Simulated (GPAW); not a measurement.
# Near-edge structure at the Ag L₃ edge of AgO (I4_1/a)

What does one-electron theory with a core hole give for the Ag L₃ edge of AgO (I4_1/a)?

Method: X-ray absorption from dipole matrix elements to empty bands, plane-wave PAW LDA, in GPAW 26.7.0.

## Step 1: Starting point

The structure is tetragonal, space group I4_1/a (No. 88). The conventional cell has a = 6.833 Å, b = 6.833 Å, c = 9.122 Å, α = 90.00°, β = 90.00°, γ = 90.00°. Nearest to Ag lie 2 O at 2.17 Å. Nearest to Ag lie 4 O at 2.02 Å. Nearest to O lie 3 Ag at 2.02 to 2.17 Å. Farther neighbours and most contacts between anions are not listed.

Coordinates:

```
Ag O
1.0
    -3.41650    3.41650    4.56100
     3.41650   -3.41650    4.56100
     3.41650    3.41650   -4.56100
Ag O
8 8
Direct
  0.37500 0.12500 0.75000
  0.37500 0.62500 0.75000
  0.37500 0.62500 0.25000
  0.87500 0.62500 0.25000
  0.87500 0.62500 0.75000
  0.87500 0.12500 0.75000
  0.87500 0.12500 0.25000
  0.37500 0.12500 0.25000
  0.74200 0.39920 0.81680
  0.67520 0.99200 0.84280
  0.58240 0.92520 0.18320
  0.14920 0.83240 0.15720
  0.00800 0.85080 0.68320
  0.07480 0.25800 0.65720
  0.16760 0.32480 0.31680
  0.60080 0.41760 0.34280
```

## Step 2: Ground state of the crystal

The ground state comes first: it tells whether the system has a gap, which decides how the excited electron is treated.

scf.py

```python
import numpy as np
from ase import Atoms
from ase.parallel import parprint, paropen
from gpaw import GPAW, PW, FermiDirac, Mixer, MixerDif, setup_paths
from gpaw.test import gen
setup_paths.insert(0, '.')
gen('Ag', name='nch2p', xcname='LDA', corehole=(2, 1, 0), write_xml=True)
from gpaw.mpi import world
world.barrier()

atoms = Atoms('Ag8O8',
    cell=[[-3.4165, 3.4165, 4.561],
     [3.4165, -3.4165, 4.561],
     [3.4165, 3.4165, -4.561]],
    scaled_positions=[[0.375, 0.125, 0.75],
     [0.375, 0.625, 0.75],
     [0.375, 0.625, 0.25],
     [0.875, 0.625, 0.25],
     [0.875, 0.625, 0.75],
     [0.875, 0.125, 0.75],
     [0.875, 0.125, 0.25],
     [0.375, 0.125, 0.25],
     [0.742, 0.3992, 0.8168],
     [0.6752, 0.992, 0.8428],
     [0.5824, 0.9252, 0.1832],
     [0.1492, 0.8324, 0.1572],
     [0.008, 0.8508, 0.6832],
     [0.0748, 0.258, 0.6572],
     [0.1676, 0.3248, 0.3168],
     [0.6008, 0.4176, 0.3428]],
    pbc=True)
atoms.calc = calc = GPAW(legacy_gpaw=True, mode=PW(500, force_complex_dtype=True), xc='LDA', setups={0: 'nch2p'},
    kpts={'size': (3, 3, 3), 'gamma': True}, occupations=FermiDirac(0.05),
    charge=0, mixer=Mixer(0.1, 5, 50), maxiter=150,
    convergence={'density': 0.0001, 'eigenstates': 1e-6}, txt='scf.txt')
energy = atoms.get_potential_energy() + calc.get_reference_energy()
ef = calc.get_fermi_level()
out = dict(energy=energy, fermi=ef, forces=atoms.get_forces().tolist())
parprint(f'all-electron energy {energy:.4f} eV, Fermi level {ef:.4f} eV')
ev = np.array([[calc.get_eigenvalues(k, s) for k in range(len(calc.get_ibz_k_points()))] for s in range(calc.get_number_of_spins())])
out['homo'], out['lumo'], out['counts'] = ev[ev < ef].max(), ev[ev > ef].min(), sorted(set((ev < ef).sum((0, 2)).tolist()))
out['filled'] = (ev[:, 0] < ef).sum(1).tolist()
import json
with paropen('out.json', 'w') as f:
    json.dump(out, f)
```

Command:

```console
> OMP_NUM_THREADS=1 mpirun -n 4 gpaw python scf.py
```

Numbers of over 12 decimals in the logs are rounded to 6 here.

The log of the run:

```text
Input parameters:
  convergence: {density: 0.0001,
                eigenstates: 1e-06}
  kpts: {gamma: True,
         size: (3, 3, 3)}
  maxiter: 150
  mixer: {backend: pulay,
          beta: 0.1,
          method: separate,
          nmaxold: 5,
          weight: 50}
  mode: {ecut: 500.0,
         force_complex_dtype: True,
         name: pw}
  occupations: {fixmagmom: False,
                name: fermi-dirac,
                width: 0.05}
  setups: {0: nch2p}

Initialize ...

[... PAW data sets ...]

Reference energy: -1171939.522575  # eV

Spin-paired calculation

[... convergence settings ...]
Symmetries present (total): 1
  [... symmetry matrices ...]

27 k-points: 3 x 3 x 3 Monkhorst-Pack grid
14 k-points in the irreducible part of the Brillouin zone
       k-points in crystal coordinates                weights
   0:     0.00000000    0.00000000    0.00000000          1/27
   1:     0.00000000    0.00000000    0.33333333          2/27
   2:     0.00000000    0.33333333   -0.33333333          2/27
   3:     0.00000000    0.33333333    0.00000000          2/27
   4:     0.00000000    0.33333333    0.33333333          2/27
   5:     0.33333333   -0.33333333   -0.33333333          2/27
   6:     0.33333333   -0.33333333    0.00000000          2/27
   7:     0.33333333   -0.33333333    0.33333333          2/27
   8:     0.33333333    0.00000000   -0.33333333          2/27
   9:     0.33333333    0.00000000    0.00000000          2/27
          ...
  13:     0.33333333    0.33333333    0.33333333          2/27

Wave functions: Plane wave expansion
  Cutoff energy: 500.000 eV
  Number of coefficients (min, max): 5404, 5440
  Pulay-stress correction: 0.000000 eV/Ang^3 (de/decut=0.000000)
  Using FFTW library
  Wavefunction extrapolation:
    Improved wavefunction reuse through dual PAW basis

Occupation numbers: Fermi-Dirac:
  width: 0.0500  # eV

Eigensolver
   Davidson(niter=2)

Densities:
  Coarse grid: 35*35*35 grid
  Fine grid: 70*70*70 grid
  Total Charge: 0.000000

Density mixing:
  Method: separate
  Backend: pulay
  Linear mixing parameter: 0.1
  old densities: 5
  Width of damping distribution: 1.1
  Damping of long wavelength oscillations: 50

[... Hamiltonian set-up ...]
Number of atoms: 16
Number of atomic orbitals: 128
Number of bands in calculation: 115
Number of valence electrons: 184
Bands to converge: occupied

... initialized

Initializing position-dependent things.

Density initialized from atomic densities
Creating initial wave functions:
  115 bands from LCAO basis set

              Ag
                 O
           Ag      Ag
               O        O
                AAgO
                   O
              Ag      Ag
                 O
                   Ag    O
                     O

Atomic positions and initial magnetic moments

Positions:
   0 Ag     1.708250    3.416500   -1.140250    ( 0.0000,  0.0000,  0.0000)
   1 Ag     3.416500    1.708250    1.140250    ( 0.0000,  0.0000,  0.0000)
   2 Ag     1.708250    0.000000    3.420750    ( 0.0000,  0.0000,  0.0000)
   3 Ag    -0.000000    1.708250    5.701250    ( 0.0000,  0.0000,  0.0000)
   4 Ag     1.708250    3.416500    3.420750    ( 0.0000,  0.0000,  0.0000)
   5 Ag    -0.000000    5.124750    1.140250    ( 0.0000,  0.0000,  0.0000)
   6 Ag    -1.708250    3.416500    3.420750    ( 0.0000,  0.0000,  0.0000)
[...]
13 O      2.871227    1.619421   -1.479588    ( 0.0000,  0.0000,  0.0000)
  14 O      1.619421    0.545273    0.800912    ( 0.0000,  0.0000,  0.0000)
  15 O      0.545273    1.797079    3.081412    ( 0.0000,  0.0000,  0.0000)

Unit cell:
           periodic     x           y           z      points  spacing
  1. axis:    yes   -3.416500    3.416500    4.561000    35     0.1563
  2. axis:    yes    3.416500   -3.416500    4.561000    35     0.1563
  3. axis:    yes    3.416500    3.416500   -4.561000    35     0.1380

  Lengths:   6.644371   6.644371   6.644371
  Angles:  118.112721 118.112721  93.301178

Effective grid spacing dv^(1/3) = 0.1706

iter:   1   -94.013366
iter:   2   -82.776759   -1.39  -1.27
iter:   3   -77.420975   -1.30  -1.41
iter:   4   -77.131763   -2.55  -1.68
iter:   5   -76.963147   -2.53  -1.83
iter:   6   -76.770292   -2.99  -2.55
iter:   7   -76.766812   -4.11  -2.83
iter:   8   -76.768607c  -4.63  -2.94
iter:   9   -76.765176c  -4.66  -3.03
iter:  10   -76.765053c  -5.63  -3.43
iter:  11   -76.765122c  -5.98  -3.75
iter:  12   -76.765060c  -6.96c -4.11c

Converged after 12 iterations.

Dipole moment: (-16.265340, 16.265344, -0.000001) |e|*Ang

Energy contributions relative to reference atoms: (reference = -1171939.522575)

Kinetic:        +15.991230
Potential:      -24.896914
External:        +0.000000
XC:             -68.268376
Entropy (-ST):   -0.007105
Local:           +0.412553
SIC:             +0.000000
--------------------------
Free energy:    -76.768613
Extrapolated:   -76.765060

Showing only first 2 kpts
 Kpt  Band  Eigenvalues  Occupancy
  0    90      5.34769    1.79239
  0    91      5.34771    1.79233
  0    92      6.29620    0.00000
  0    93      6.54094    0.00000

  1    90      4.69265    2.00000
  1    91      4.93353    1.99994
  1    92      6.05321    0.00001
  1    93      6.19869    0.00000

Fermi level: 5.45547

Gap: 0.222 eV
Transition (v -> c):
  (s=0, k=0, n=91, [0.00, 0.00, 0.00]) -> (s=0, k=11, n=92, [0.33, 0.33, -0.33])
Direct/indirect transitions are different
Direct gap: 0.713 eV
Transition at: (s=0, k=11, n=91, [0.33, 0.33, -0.33])

Forces in eV/Ang:
  0 Ag    0.00001    0.00000    0.00000
  1 Ag   -0.00000    0.00001   -0.00000
  2 Ag   -0.00001   -0.00000    0.00000
  3 Ag    0.00000   -0.00001   -0.00000
  4 Ag   -0.00000   -0.00000   -0.00000
  5 Ag    0.00000   -0.00000    0.00000
  6 Ag    0.00000    0.00000   -0.00000
[...]
13 O    -0.40114    0.29941   -0.01242
 14 O     0.29950    0.40120   -0.01257
 15 O     0.40118   -0.29957   -0.01253
Scalar-relativistic atomic LDA calculation for Ag (Silver, Z=47)
Core hole in 2p state (2p occupation: 6.0)
750 radial gridpoints.
|------------------------------------------------|
|------------------------------------------------|
[... the atom generator's iteration count ...]

Energy contributions:
-------------------------
Kinetic:    +5510.000836
XC:          -144.101411
Potential: -10674.873107
-------------------------
Total:      -5308.973682

state      eigenvalue         ekin         rmax
-----------------------------------------------
1s^2.0 :  -928.776947  1179.357643        0.020
2s^2.0 :  -136.824728   242.894140        0.114
2p^6.0 :  -122.903624   232.029195        0.091
3s^2.0 :   -25.066491    67.390895        0.333
3p^6.0 :   -20.478896    62.614659        0.326
3d^10.0:   -13.189680    56.492786        0.273
4s^2.0 :    -3.490816    17.123243        0.822
4p^6.0 :    -2.156374    14.169811        0.875
4d^10.0:    -0.281652     7.720670        1.037
5s^1.0 :    -0.173029     1.452445        2.486
5p^0.0 :    -0.031010     0.511555        3.670
-----------------------------------------------
(units: Bohr and Hartree)

Generating PAW setup
Kinetic energy of the core from tauc = 5480.834994470543
Cutoffs:
rc(s)=2.430
rc(p)=2.510
rc(d)=2.230
rc(vbar)=2.460
rc(comp)=2.370
rc(nct)=2.510

Kinetic energy of the core states: 5346.322821
Charge: 0.0
Core electrons: 30.0
Valence electrons: 17.0
Pseudo-core charge: 0.069447
Shape function alpha=1.780
Pseudo-electron charge 6.189384
state    eigenvalue         norm
--------------------------------
5s(1) :    -0.173029     1.052842
*s    :     0.826971
4p(6) :    -2.156374     0.098157
5p(0) :    -0.031010     1.000632
4d(10):    -0.281652     0.447815
*d    :     0.718348
--------------------------------

Diagonalizing with gridspacing h=0.050

state   all-electron     PAW
-------------------------------
5s:      -0.173029    -0.173164
4p:      -2.156374    -2.156890
4d:      -0.281652    -0.282465
*f:                    0.070818
-------------------------------
all-electron energy -1172016.2876 eV, Fermi level 5.4555 eV
```

The job ended after 69 s (4 MPI ranks of Arm Neoverse V2, shared host; peak memory 0.38 GiB; 4.6 min of CPU time).

The mesh shows a gap of only 0.22 eV, so the system is treated as a metal and the core electron is put at the Fermi level (neutral cell).

## Step 3: Reference energy of the cell

The photon energy needs a difference of total energies, so the cell and mesh of the coming hole run are first run without a hole.

Changes to scf.py since step 2:

```diff
@@ -32,3 +32,3 @@
 atoms.calc = calc = GPAW(legacy_gpaw=True, mode=PW(500, force_complex_dtype=True), xc='LDA', setups={0: 'nch2p'},
-    kpts={'size': (3, 3, 3), 'gamma': True}, occupations=FermiDirac(0.05),
+    kpts={'size': (4, 4, 4), 'gamma': True}, occupations=FermiDirac(0.1),
     charge=0, mixer=Mixer(0.1, 5, 50), maxiter=150,
```

The log of the run:

```text
Input parameters:
  convergence: {density: 0.0001,
                eigenstates: 1e-06}
  kpts: {gamma: True,
         size: (4, 4, 4)}
  maxiter: 150
  mixer: {backend: pulay,
          beta: 0.1,
          method: separate,
          nmaxold: 5,
          weight: 50}
  mode: {ecut: 500.0,
         force_complex_dtype: True,
         name: pw}
  occupations: {fixmagmom: False,
                name: fermi-dirac,
[...]
*s    :     0.826971
4p(6) :    -2.156374     0.098157
5p(0) :    -0.031010     1.000632
4d(10):    -0.281652     0.447815
*d    :     0.718348
--------------------------------

Diagonalizing with gridspacing h=0.050

state   all-electron     PAW
-------------------------------
5s:      -0.173029    -0.173164
4p:      -2.156374    -2.156890
4d:      -0.281652    -0.282465
*f:                    0.070818
-------------------------------
all-electron energy -1172016.2596 eV, Fermi level 5.4008 eV
[key lines of the parts left out:]
Converged after 12 iterations.
Dipole moment: (-16.261700, 16.261703, -0.000001) |e|*Ang
Free energy:    -76.771420
Fermi level: 5.40077
```

Run time: 2.5 min. Hardware: 4 MPI ranks; peak memory 0.47 GiB; 9.9 min of CPU time.

Reference energy: -1172016.260 eV with the cores included.

(Part 1 of 2 ends here.)

[Banner, clock and machine lines of the logs are left out without a mark of their own.]

[Logs are printed without paths, hosts, clocks, repeated set-up lines and the standing remarks that a program may print on its own settings, such as how far it seeks lower states.]

[Hosts, paths, dates, database ids (printed as entryN), source tags and the programs' standing remarks are cut or masked in the printed files.]

[Lists of maxima count a maximum above −3 eV only where it reaches 4 % of the highest in the window and stands out from its surroundings by 2 % of it (1.5 % where it reaches 55 %); shoulders and weaker maxima are passed over, and of the rest the first, up to two pre-edge ones and the few strongest are named.]
